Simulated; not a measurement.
# Pb on Ru(0001), ontop start, 2x2 cell: work function, bands and core levels, part 2 of 3

Wanted: core-level shifts and unfolded surface bands for Pb on Ru(0001), ontop start, 2x2 cell.

DFT, PBE, plane-wave PAW, scalar-relativistic; PAW set soft_1 (the session's first sound run).

So far, work function, upper face (eV): step 2 (the clean face) 5.03; step 3 (relaxation) 4.15.

### Step 4. Bands by layer (continued)

The DOS has structure finer than the step of the table below, so its rows give means over 1 eV, whole bins alone (the curve runs from -18.5 to 0.725 eV). Peaks (eV: height): total -16.5: 34.8, -4.4: 24.5, -2.7: 29.3, -2.0: 34.1; Ru 4d -5.2: 18.1, -4.1: 22.0, -2.7: 27.2, -2.0: 31.4; Ru 5s -5.1: 3.59, -4.5: 2.59, -3.4: 1.43, -1.7: 2.15; Ru 5p* -4.1: 0.494, -1.8: 0.801, -0.4: 0.647, 0.5: 0.509; Pb 6p -0.4: 1.24.

* holds the states left over by the projection beside any projected weight of its own. DOS against E, zero at the Fermi level; means over each step; values in states/eV/cell:

```csv
E (eV),total,Ru 4d,Ru 5s,Ru 5p*,Pb 6p,Pb 6s,Pb 5d
-17,4.41,0.00738,0.00292,4.2e-4,1.7e-4,5.3e-6,4.40
-16,5.59,0.0111,0.00425,6.7e-4,2.2e-4,1.1e-5,5.57
-15,0,0,0,0,0,0,0
-14,0,0,0,0,0,0,0
-13,0,0,0,0,0,0,0
-12,0,0,0,0,0,0,0
-11,0,0,0,0,0,0,0
-10,0,0,0,0,0,0,0
-9,0.0430,0.00270,0.00976,2.5e-4,3.1e-4,0.0299,0
-8,1.96,0.144,0.301,0.0135,0.0136,1.49,0.00139
-7,0.816,0.0248,0.737,0.0209,4.3e-4,0.0326,0
-6,7.87,5.70,2.01,0.115,0.00641,0.0341,5.7e-4
-5,19.2,16.0,2.76,0.304,0.0367,0.0645,0.00207
-4,21.2,19.3,1.37,0.425,0.0641,0.0435,0.00330
-3,21.0,19.4,1.02,0.357,0.195,0.0567,0.00376
-2,29.4,26.9,1.40,0.612,0.457,0.0637,0.00543
-1,20.1,17.5,1.22,0.566,0.754,0.0426,0.00255
0,19.7,17.3,1.06,0.505,0.832,0.0191,0.00177
```

Sums over each group's atoms; a table of it gives point samples, which can step over narrow peaks. The DOS of the group by E, zero at the Fermi level; 7 of 11 lines; values in states/eV:

```csv
E (eV),other layers: Ru 4d,layer 1: Ru 4d,layer 3: Ru 4d,layer 2: Ru 4d,other layers: Ru 5s,layer 1: Ru 5s,layer 3: Ru 5s
-9,0,0,0,0,0,9.0e-6,0
-8,1.9e-5,0.190,3.5e-4,0.00589,7.8e-5,0.314,0.00116
-7,0.00351,0.00894,0.00443,0.00521,0.0890,0.0365,0.385
-6,0.224,0.333,1.46,1.70,0.197,0.163,0.759
-5,2.35,2.93,5.59,5.81,0.885,0.863,0.740
-4,4.65,4.87,6.00,5.64,0.277,0.314,0.246
-3,3.83,4.31,4.46,4.41,0.190,0.240,0.136
-2,9.45,8.72,6.01,6.15,0.349,0.425,0.250
-1,4.99,4.45,2.90,2.97,0.517,0.372,0.177
0,5.71,4.83,3.35,3.24,0.432,0.240,0.153
```

Simulated valence spectra by photon energy, shown to 13 eV, since a deeper line would dwarf them at some energies; the 100 % can be that line's tail at the edge; this run's widths, added to any smearing of the DOS itself: Gaussian 0.6 eV, Lorentzian 0.2 eV plus 0.03 an eV of depth. Intensity against binding energy, zero at the Fermi level; values in % of the maximum within 13 eV:

```csv
binding energy (eV),21.2 eV,150 eV,900 eV,1486.7 eV,8047.8 eV
-1.0,2.68,2.78,2.65,2.69,3.23
-0.5,7.59,7.47,7.32,7.41,8.70
0.0,36.9,35.2,34.9,35.3,41.7
0.5,64.8,62.0,61.4,61.9,73.0
1.0,69.4,67.7,67.2,67.7,76.3
1.5,89.6,89.0,89.0,89.4,94.3
2.0,99.8,99.8,99.8,99.7,97.9
2.5,90.6,90.6,90.8,90.6,86.3
3.0,72.4,72.3,73.5,73.5,70.9
3.5,63.0,63.3,64.9,65.0,63.6
4.0,68.3,69.0,70.6,70.7,70.1
4.5,64.0,66.2,66.6,67.0,73.0
5.0,56.5,59.2,59.6,60.3,73.5
5.5,45.7,48.3,49.0,49.8,66.0
6.0,22.2,24.7,24.2,24.9,39.6
6.5,6.95,9.35,7.93,8.47,20.5
7.0,3.18,5.57,3.83,4.33,15.6
7.5,2.53,5.95,3.05,3.68,20.0
8.0,3.64,11.9,4.38,5.84,48.1
8.5,2.91,9.95,3.56,4.80,39.8
9.0,1.25,3.81,1.59,2.05,12.1
9.5,0.756,2.34,1.05,1.33,5.42
10.0,0.574,2.06,0.885,1.15,4.00
10.5,0.468,2.07,0.815,1.10,3.64
11.0,0.393,2.22,0.796,1.12,3.70
11.5,-,2.50,0.818,1.19,4.03
12.0,-,2.93,0.881,1.34,4.64
12.5,-,3.58,0.999,1.58,5.60
```

Maxima picked by a test of local sharpness, so broad peaks and shoulders can be missing; peaks within 0.45 eV of a curve's cut are left out. Valence peaks, by row:

```csv
photon energy (eV),binding energy (eV),height (% of the maximum within 13 eV),main shell,its share (%)
21.2,4.1,68.82,Ru 4d,98.97
21.2,1.95,100,Ru 4d,96.61
150,16.5,308.4,Pb 5d,99.92
150,8.2,13.06,Pb 6s,70.12
150,4.15,69.98,Ru 4d,94.11
150,1.95,100,Ru 4d,95.22
900,16.5,68.73,Pb 5d,99.72
900,8.15,4.625,Pb 6s,51.38
900,4.15,71.24,Ru 4d,98.24
900,1.95,100,Ru 4d,98.45
1487,16.5,122.1,Pb 5d,99.84
1487,8.15,6.251,Pb 6s,60.35
1487,4.15,71.44,Ru 4d,97.15
1487,1.95,100,Ru 4d,97.42
8048,16.5,476,Pb 5d,99.94
8048,8.2,53.7,Pb 6s,87.78
8048,5.1,73.78,Ru 4d,57.38
8048,4.35,73.49,Ru 4d,68.86
8048,1.8,100,Ru 4d,72.13
```

The planar mean, electrostatic potential oscillates, so the rows of the table below give means over windows of 2.08 Å about each position, cut where the curve ends. Its maxima inside the range that stand out by 2 % of the span (Å: eV): 8.6: -1.80, 10.7: -2.01, 12.8: -2.23, 15.2: 1.52. Its minima: 7.4: -26.8, 9.7: -27.4, 11.7: -27.4, 13.8: -26.9, 16.2: -2.36.

From the Fermi level. Planar mean, electrostatic potential against z; means over each step:

```csv
z (Å),"planar mean, electrostatic potential (eV)"
1.04,5.00
3.12,5.10
5.20,4.60
7.28,-13.8
9.36,-14.7
11.44,-14.7
13.52,-14.5
15.60,-1.17
17.68,2.72
19.76,4.16
21.84,4.17
23.92,4.44
```

Shapes are the site's partial DOS without matrix elements, which overweights lines from ligand s bands. The intensity, Ru L-beta2 by emission energy less the core level's binding energy, zero at the Fermi level; read off at these points:

```csv
emission energy less the core level's binding energy (eV),"intensity, Ru L-beta2 (% of the unpolarised maximum)"
-18.0,1.04
-17.0,1.20
-16.0,1.40
-15.0,1.64
-14.0,1.95
-13.0,2.39
-12.0,2.99
-11.0,3.88
-10.0,5.26
-9.0,7.60
-8.0,11.9
-7.0,21.4
-6.0,42.4
-5.0,68.0
-4.0,84.1
-3.0,94.7
-2.2,100.0
-2.0,99.4
-1.0,82.2
0.0,51.5
1.0,24.9
```

The spectra weight each projected shell by its atomic cross section (Dirac–Hartree–Slater) and angular factor, for linear light with the analyser at 10° from the polarisation. Broadening, on top of any smearing of the DOS itself: a Gaussian of 0.6 eV and a Lorentzian of 0.2 eV plus 0.03 times the binding energy (full widths), Fermi edge at 77 K. Each atom is damped by exp[−depth/(λ cos θ)], θ = 60° from the normal, λ from the universal curve. Curves are cut 10 eV under the photon energy, above any shell that the free atom's threshold puts out of reach, or at the lower edge of the window: 11.2 eV at 21.2 eV, 18.5 eV at 150 eV, 18.5 eV at 900 eV, 18.5 eV at 1486.7 eV and 18.5 eV at 8047.8 eV. A star in tables and legends marks shells that hold the states left over by the projection (1.2 % of the filled ones), a stand-in for orbitals that the files don't project on. Dipole terms alone, which is rough above 3 keV; no background, satellites or final-state effects.

Share of each shell in the spectrum's area (%), by photon energy:

```csv
shell,21.2 eV,150 eV,900 eV,1486.7 eV,8047.8 eV
Pb 6s,0.6,1.5,0.6,0.9,5.5
Pb 6p,3.2,0.4,0.3,0.5,2.8
Pb 5d,0.0,50.3,18.6,28.7,56.3
Ru 5s,0.1,2.4,1.2,1.7,9.3
Ru 4d,95.9,45.2,79.1,68.1,25.7
```

Cross sections used, in Mb an electron:

```csv
shell,21.2 eV,150 eV,900 eV,1486.7 eV,8047.8 eV
Pb 6s,0.31,0.010,0.0010,4.9e-4,2.6e-5
Pb 6p,0.99,0.0060,5.7e-4,2.8e-4,1.3e-5
Pb 5d,-,0.051,0.0078,0.0037,6.5e-5
Ru 5s,0.017,0.0090,5.9e-4,2.4e-4,8.8e-6
Ru 4d,3.8,0.047,0.0049,0.0013,4.3e-6
```

Regions along c: top from 15.1 to 20.2 Å, middle from 10.7 to 13.0 Å, bottom from 3.5 to 8.8 Å. The top region begins above the slab's first layer, so it holds the added atoms alone, and the space between regions isn't listed.

States with weight above 0.08 nearest the zero at K of the zone, within the window kept, -7.3 to 1.0 eV (levels that the program groups as degenerate share a row):

```csv
E (eV),"weight, total","weight, top","weight, middle","weight, bottom"
-2.26,0.93,0.03,0.03,0.06
-2.03,0.99,0.00,0.03,0.88
-2.02,1.00,0.00,0.00,1.00
-1.12,0.99,0.00,0.38,0.12
-0.63,0.90,0.01,0.21,0.26
0.15,0.08,0.02,0.02,0.00
0.41,0.68,0.07,0.19,0.00
0.62,0.97,0.00,0.01,0.72
0.71,0.53,0.01,0.16,0.11
0.75,0.46,0.00,0.14,0.09
```

The largest force component on a free atom is 0.054 eV/Å, a little over the usual target of 0.03 eV/Å. At the Fermi level the DOS is 19.46 states/eV a cell, and on the broadened curves Ru 4d holds 88 % of the total there.

### Step 5. With spin–orbit coupling

This step: DFT, PBE, plane-wave PAW, with spin-orbit coupling; PAW set soft_1.

Spin–orbit coupling splits and shifts levels of heavy atoms, so the bands are solved again with spinors.

input.yaml

```yaml
crystal:
  lattice:
    - [5.44, 0.0, 0.0]
    - [2.72, 4.7111781966, 0.0]
    - [0.0, 0.0, 24.07]
  atoms:
    - { symbol: Pb, position: [0.1667554939, 0.1661852377, 0.6743351829] }
    - { symbol: Ru, position: [-0.0026293435, -0.002723626, 0.5763191906] }
    - { symbol: Ru, position: [0.5053107714, -0.0026977322, 0.5763276771] }
    - { symbol: Ru, position: [-0.0025675408, 0.5051557625, 0.5763365348] }
    - { symbol: Ru, position: [0.500049826, 0.4999818664, 0.5764043994] }
    - { symbol: Ru, position: [0.8344195116, 0.3327386185, 0.4895219179] }
    - { symbol: Ru, position: [0.332827055, 0.3327553178, 0.4895212809] }
    - { symbol: Ru, position: [0.8333395517, 0.833299776, 0.4874311217] }
    - { symbol: Ru, position: [0.3328424787, 0.8342818931, 0.4895281458] }
    - { symbol: Ru, position: [0.0, 0.0, 0.400498546] }
    - { symbol: Ru, position: [0.5, 0.0, 0.400498546] }
    - { symbol: Ru, position: [0.0, 0.5, 0.400498546] }
    - { symbol: Ru, position: [0.5, 0.5, 0.400498546] }
    - { symbol: Ru, position: [0.833333333, 0.333333333, 0.311591192] }
    - { symbol: Ru, position: [0.333333333, 0.333333333, 0.311591192] }
    - { symbol: Ru, position: [0.833333333, 0.833333333, 0.311591192] }
    - { symbol: Ru, position: [0.333333333, 0.833333333, 0.311591192] }
kpoints:
  mp_grid: { grid: [12, 12, 1] }
  band_path:
    path:
      - [0.6666666666667, 0.3333333333333, 0.0]
      - [0.0, 0.0, 0.0]
      - [0.5, 0.0, 0.0]
      - [0.6666666666667, 0.3333333333333, 0.0]
    npoints: 20
scf:
  occupations: { method: fermi_dirac, width: 0.05 }
  n_extra_bands: 34
hamiltonian:
  xc: pbe
  pseudopotentials: { kind: paw_fr, paw: { folder: soft_1 } }
output:
  forces: true
  write_potential: true
  volumetric_format: []
  fatbands: true
efield:
  axis: 3
  dipole_correction: true
magnetization:
  noncollinear: true
  spin_orbit: true
```

Started as:

```bash
$ dft run input.yaml --threads 8 --pin off --max-ram 40960MiB --backend cuda --events-out ev --progress --plain --runs-dir out
```

It took 35 s on 1 × NVIDIA GB200 with 8 threads of Arm Neoverse V2, shared host; peak memory 13 GiB.

Numbers from this step:

* free energy: -106025.1307 eV
* energy at zero smearing: -106025.0518 eV
* smearing term TS: 0.1578 eV
* Fermi energy: 5.977 eV
* work function, upper face: 4.224 eV
* work function, lower face: 5.091 eV

Electronic bands along the path, in eV, zero at the Fermi level; # counts the bands kept:

```csv
point,#95,#96,#97,#98,#99,#100,#101,#102
K,-0.38,-0.35,-0.29,-0.27,0.13,0.16,0.16,0.17
halfway,-0.01,0.04,0.14,0.16,0.20,0.25,0.40,0.40
Γ,0.88,0.88,0.92,0.92,1.02,1.02,1.09,1.09
halfway,0.14,0.17,0.32,0.36,0.44,0.48,0.54,0.55
M,-0.37,-0.37,-0.26,-0.26,-0.14,-0.14,-0.06,-0.06
halfway,-0.33,-0.33,-0.26,-0.25,-0.22,-0.19,-0.12,-0.07
K,-0.38,-0.35,-0.29,-0.27,0.13,0.16,0.16,0.17
```

Of the projections kept (adsorbate, layer 1, layer 2, layer 3, remaining atoms, not projected), the largest for each band there; the rest of the weight can lie on other orbitals:

```csv
point,#95,#96,#97,#98,#99,#100,#101,#102
K,remaining atoms 0.49,remaining atoms 0.47,remaining atoms 0.40,remaining atoms 0.42,layer 1 0.30,layer 2 0.27,layer 1 0.29,layer 1 0.30
Γ,layer 1 0.27,layer 1 0.27,remaining atoms 0.33,remaining atoms 0.33,remaining atoms 0.39,remaining atoms 0.39,layer 2 0.33,layer 2 0.33
M,remaining atoms 0.25,remaining atoms 0.25,layer 1 0.28,layer 1 0.28,remaining atoms 0.49,remaining atoms 0.49,remaining atoms 0.42,remaining atoms 0.42
K,remaining atoms 0.49,remaining atoms 0.47,remaining atoms 0.40,remaining atoms 0.42,layer 1 0.30,layer 2 0.27,layer 1 0.29,layer 1 0.30
```

Side by side:

```csv
quantity,this run,base run,difference
"work function, upper face (eV)",4.2237,4.1662,0.0575
"work function, lower face (eV)",5.0911,5.1009,-0.00980
```

One result that differs is the work function, upper face, 4.22 eV against 4.17 eV.

### Step 6. Z+1 stand-in on atom 2

This step: DFT, PBE, plane-wave PAW, scalar-relativistic; PAW set soft_1.

System of this step: Ru15RhPb. The cell holds 17 atoms: 1 Pb, 1 Rh and 15 Ru. Cell: a = 5.440 Å, b = 5.440 Å, c = 24.070 Å, α = 90.0°, β = 90.0°, γ = 60.0°. It derives from Ru. Regions: ad, 1 atom (1 Pb); L1, 4 atoms (1 Rh and 3 Ru); L2, 4 atoms (4 Ru); L3, 4 atoms (4 Ru); rest, 4 atoms (4 Ru). Vacuum lies along c.

An atom with a screened core hole acts much like the next element, so total energies with that element on different sites give core-level shifts.

input.yaml, as its differences from that of step 5:

```diff
@@ -7,3 +7,3 @@
     - { symbol: Pb, position: [0.1667554939, 0.1661852377, 0.6743351829] }
-    - { symbol: Ru, position: [-0.0026293435, -0.002723626, 0.5763191906] }
+    - { symbol: Rh, position: [-0.0026293435, -0.002723626, 0.5763191906] }
     - { symbol: Ru, position: [0.5053107714, -0.0026977322, 0.5763276771] }
@@ -25,15 +25,8 @@
   mp_grid: { grid: [12, 12, 1] }
-  band_path:
-    path:
-      - [0.6666666666667, 0.3333333333333, 0.0]
-      - [0.0, 0.0, 0.0]
-      - [0.5, 0.0, 0.0]
-      - [0.6666666666667, 0.3333333333333, 0.0]
-    npoints: 20
 scf:
   occupations: { method: fermi_dirac, width: 0.05 }
-  n_extra_bands: 34
+  n_extra_bands: 16
 hamiltonian:
   xc: pbe
-  pseudopotentials: { kind: paw_fr, paw: { folder: soft_1 } }
+  pseudopotentials: { kind: paw, paw: { folder: soft_1 } }
 output:
@@ -42,3 +35,2 @@
   volumetric_format: []
-  fatbands: true
 efield:
@@ -46,4 +38 @@
   dipole_correction: true
-magnetization:
-  noncollinear: true
-  spin_orbit: true
```

It took 6.4 s on 1 × NVIDIA GB200 with 8 threads; peak memory 1.6 GiB; 27 s of CPU time.

Numbers from this step:

```yaml
free_energy: -106485.6671 eV
energy_at_zero_smearing: -106485.5860 eV
smearing_term_ts: 0.1622 eV
fermi_energy: 6.012 eV
```

### Step 7. Z+1 stand-in on atom 4

System of this step: Ru15RhPb. The cell holds 17 atoms: 1 Pb, 15 Ru and 1 Rh. Cell: a = 5.440 Å, b = 5.440 Å, c = 24.070 Å, α = 90.0°, β = 90.0°, γ = 60.0°. It derives from Ru. Regions: ad, 1 atom (1 Pb); L1, 4 atoms (3 Ru and 1 Rh); L2, 4 atoms (4 Ru); L3, 4 atoms (4 Ru); rest, 4 atoms (4 Ru). Vacuum lies along c.

The same swap on atom 4.

input.yaml, as its differences from that of step 6:

```diff
@@ -7,5 +7,5 @@
     - { symbol: Pb, position: [0.1667554939, 0.1661852377, 0.6743351829] }
-    - { symbol: Rh, position: [-0.0026293435, -0.002723626, 0.5763191906] }
+    - { symbol: Ru, position: [-0.0026293435, -0.002723626, 0.5763191906] }
     - { symbol: Ru, position: [0.5053107714, -0.0026977322, 0.5763276771] }
-    - { symbol: Ru, position: [-0.0025675408, 0.5051557625, 0.5763365348] }
+    - { symbol: Rh, position: [-0.0025675408, 0.5051557625, 0.5763365348] }
     - { symbol: Ru, position: [0.500049826, 0.4999818664, 0.5764043994] }
```

It took 6.8 s on 1 × NVIDIA GB200 with 8 threads; peak memory 1.5 GiB.

This step gave:

* free energy: -106485.6672 eV
* energy at zero smearing: -106485.5861 eV

[end of part 2 of 3]

[Logs are printed without paths, hosts, clocks, repeated set-up lines and the standing remarks that a program may print on its own settings, such as how far it seeks lower states.]

[Hosts, paths, dates, database ids (printed as entryN), source tags and the programs' standing remarks are cut or masked in the printed files.]

[Maps of the electrostatic potential energy from the program leave out the sawtooth potential of an applied field or a dipole correction, so their vacuum need not be flat; work functions include it.]
